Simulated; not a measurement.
# Twisted h-SiC/h-AlN monolayer on bilayer, 27.80° (78 atoms): taking the cell apart: runs compared

Aim: the interaction energy between the two parts of twisted h-SiC/h-AlN monolayer on bilayer, 27.80° (78 atoms) and its distance dependence.

Computed with an electronic-structure code: Kohn-Sham DFT, LDA, PAW (set soft_2), plane waves.

### 1. The cell as built

The cell holds 78 atoms: 26 Si, 26 C, 13 Al and 13 N. Cell: a = 11.231 Å, b = 11.231 Å, c = 18.580 Å, α = 90.0°, β = 90.0°, γ = 120.0°. It derives from SiC and AlN. h-SiC (a = 3.1 Å) under h-AlN (a = 3.13 Å), monolayer on bilayer, commensurate cell of 13 unit cells a layer, twist 27.80 deg, both strained to the mean lattice constant; facing planes 3.19, 3.39 Å apart; 12 Å of vacuum; layers as built, displaced by a Gaussian of 0.01 Å. Regions: layer 1, 26 atoms (13 Si and 13 C); layer 2, 26 atoms (13 Si and 13 C); layer 3, 26 atoms (13 Al and 13 N). Vacuum lies along c.

### 2. The reference run

The reference is a single point at the end of the relaxation.

The parts (lower: layer 1 and layer 2 and upper: layer 3) keep their atoms where they stand in it, and shifted cells move the upper part rigidly.

Its input, with most atom lines left out:

```yaml
crystal:
  lattice:
    - [11.2313, 0.0, 0.0]
    - [-5.61565, 9.72659, 0.0]
    - [0.0, 0.0, 18.58]
  atoms:
    - { symbol: Si, position: [0.12832, 0.17922, 0.32458] }
    - { symbol: C, position: [0.17976, 0.05123, 0.32372] }
    - { symbol: Si, position: [0.20562, 0.48717, 0.32457] }
    - { symbol: C, position: [0.25673, 0.35874, 0.32436] }
    - { symbol: Si, position: [0.28231, 0.79441, 0.32458] }
    - { symbol: C, position: [0.33361, 0.66645, 0.3229] }
    - { symbol: Si, position: [0.35916, 0.10229, 0.32455] }
    [... atom lines 8 to 78 left out ...]
kpoints:
  mp_grid: { grid: [3, 3, 1] }
hamiltonian:
  xc: lda
scf:
  occupations: { method: fixed }
output:
  forces: true
  populations: true
  dos:
    method: { smearing: { sigma: 0.1 } }
    de: 0.1
    projected:
      site_lists:
        Al: [Al]
        C: [C]
        "N": ["N"]
        Si: [Si]
        layer_1: [0, 1, 2, 3, 4, 5, 6, 7, 8, 9, 10, 11, 12, 13, 14, 15, 16, 17, 18, 19, 20, 21, 22, 23, 24, 25]
        layer_2: [26, 27, 28, 29, 30, 31, 32, 33, 34, 35, 36, 37, 38, 39, 40, 41, 42, 43, 44, 45, 46, 47, 48, 49, 50, 51]
        layer_3: [52, 53, 54, 55, 56, 57, 58, 59, 60, 61, 62, 63, 64, 65, 66, 67, 68, 69, 70, 71, 72, 73, 74, 75, 76, 77]
  eigenvalues: true
  write_density: true
  write_potential: true
  volumetric_format: npy
```

| Item | Value |
| --- | --- |
| free energy per atom | -431.7647 eV/atom |
| r.m.s. force component | 0.00722 eV/Å |

Filled and empty levels are parted by 1.79 eV (on the run's k-points); a semilocal functional tends to put such gaps too low.

### 3. The runs

Each row is one run, on 4 threads of Arm Neoverse V1, shared host. The free energy is the program's total, comparable only between runs with the same functional, potentials and atoms, or as a whole against its parts.

```csv
run,atoms,outcome,"ionic steps, all passes",free energy (eV),time,host memory (GiB)
Single point at the start,78,converged,-,-33677.307,85 s,7.2
Relaxation,78,converged,5,-33677.649,5.1 min,7.1
Single point at the relaxed geometry,78,converged,-,-33677.649,3.4 min,8.3
The lower part alone,52,converged,-,-22124.861,2 min,5.6
The upper part alone,26,converged,-,-11551.200,46 s,3.1
Upper part moved by +0.3 Å,78,converged,-,-33677.472,100 s,7.7
Upper part moved by -0.3 Å,78,converged,-,-33677.344,96 s,7.7
Upper part moved by +0.8 Å,78,converged,-,-33676.938,95 s,7.7
Upper part moved by +1.6 Å,78,converged,-,-33676.354,1.7 min,7.7
Upper part moved by +3 Å,78,converged,-,-33676.093,1.9 min,7.7
"Whole cell, r2SCAN+rVV10",78,converged,-,-35174.291,5.1 min,9.9
"Lower part, r2SCAN+rVV10",52,converged,-,-23127.386,3.9 min,11
"Upper part, r2SCAN+rVV10",26,converged,-,-12044.771,2.7 min,8.1
```

In some runs the program notes that the exchange-correlation potential is rough where the density is thin and it cut back its work space to fit the memory limit.

### 4. Interaction energy

Whole cell less its two parts, each frozen at the geometry of the whole and solved in the same cell with the same functional, so that energy zeros cancel. The upper part is 'layer 3' and the lower part 'layer 1 and layer 2', so the cut is under the top layer, which needn't be the twisted interface. The nearest atoms of the two parts stand 3.15 Å apart. The face is 109.2 Å².

```csv
functional,interaction energy (eV),"of it, the added dispersion term (eV)",per area (meV/Å²),per area (J/m²),per atom of the upper part (meV)
LDA,-1.587,-,-14.5,-0.23,-61.0
r2SCAN+rVV10,-2.134,-,-19.5,-0.31,-82.1
```

### 5. Energy against separation

The upper part is moved rigidly along the normal from its place in the reference.

```csv
shift (Å),energy change (eV),per area (meV/Å²),share of the binding lost (%),gap (eV)
-0.3,0.305,2.79,-,1.67
+0.0,0.000,0.00,-,1.79
+0.3,0.177,1.62,11,1.87
+0.8,0.711,6.51,45,1.88
+1.6,1.295,11.85,82,1.88
+3.0,1.556,14.24,98,1.88
```

### 6. Levels of whole and parts

```csv
cell,gap (eV),"vacuum level at the upper face, over the highest filled level, or over E_F where no gap is given (eV)",moment (μB)
whole,1.79,-,no spin
lower part,1.87,-,no spin
upper part,2.93,5.67,no spin
```

A dash marks a cell without a clear gap, or without a flat potential in the vacuum.

### 7. What came out

The parts bind with 14.5 meV/Å² (1.59 eV for the cell) at the level LDA, the size of van der Waals binding between sheets. LDA holds no long-range dispersion, so what binding it gives comes from the overlap of the layers' densities and dies out faster with distance than real dispersion. At this one geometry the functionals range from -19.5 (r2SCAN+rVV10) to -14.5 meV/Å² (LDA). The curvature over ±0.3 Å is 0.78×10²⁰ N/m³, and the energy rises faster on the near side. At +3.0 Å, 98 % of the binding is lost. On the run's k-points the gap of the whole, 1.79 eV, lies 0.083 eV under the smaller of the parts'.

**Limits.** The functionals run at their own default cutoffs. The parts are frozen, so the energy of their deformation isn't counted. No correction is made for dipoles across the vacuum, and the parts also feel their periodic images through it. The slab bears a dipole and has periodic images along its normal, so a spurious field crosses the vacuum. The reference functional has no dispersion term, which matters for the binding between molecules or layers, where LDA binds through overlap of densities alone.

The DFT runs together took 33 min of wall time.

[Logs are printed without paths, hosts, clocks, repeated set-up lines and the standing remarks that a program may print on its own settings, such as how far it seeks lower states.]

[Hosts, paths, dates, database ids (printed as entryN), source tags and the programs' standing remarks are cut or masked in the printed files.]
